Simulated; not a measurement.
# Calculated records

```xyz
6
Lattice="3.433 0.000 0.000 -1.716 2.973 0.000 0.000 0.000 28.073" Properties=species:S:1:pos:R:3 subject="2H-TiBr2 bilayer (2H stacking) in a perpendicular field" method="plane-wave DFT, PBE-D4, built-in PAW (and 2 further levels or steps)" program="unnamed code" settings_of_one_run="cutoff 420 eV, 18×18×1 k-mesh, smearing width 0.05 eV, 2 layers, stack 2H-TiBr2 bilayer (2H stacking), PAW set soft 2" cost="11 runs, 2.9 min in all on 4 threads of Intel Xeon Platinum 8375C at 2.90GHz (Ice Lake), shared host (the runs of this entry)" notes="The program’s warnings: xc potential rough in thin density. Semilocal functionals give gaps that are too small, and excitons are not included. Spin-orbit coupling is left out." gap_without_field="0.696 eV" ionisation_energy_upper_face="3.84 eV" electron_affinity_upper_face="3.14 eV" equivalent_conductor_thickness_atoms_held="10.5 Å" equivalent_conductor_thickness_atoms_relaxed="10.6 Å"
Br    0.000    1.982    9.000
Ti    0.000    0.000   10.689
Br    0.000    1.982   12.377
Br    0.000    0.000   15.696
Ti    0.000    1.982   17.384
Br    0.000    0.000   19.073
```

[Logs are printed without paths, hosts, clocks, repeated set-up lines and the standing remarks that a program may print on its own settings, such as how far it seeks lower states.]

[Hosts, paths, dates, database ids (printed as entryN), source tags and the programs' standing remarks are cut or masked in the printed files.]

[Maps of the electrostatic potential energy from the program leave out the sawtooth potential of an applied field or a dipole correction, so their vacuum need not be flat; planar profiles and work functions include it.]
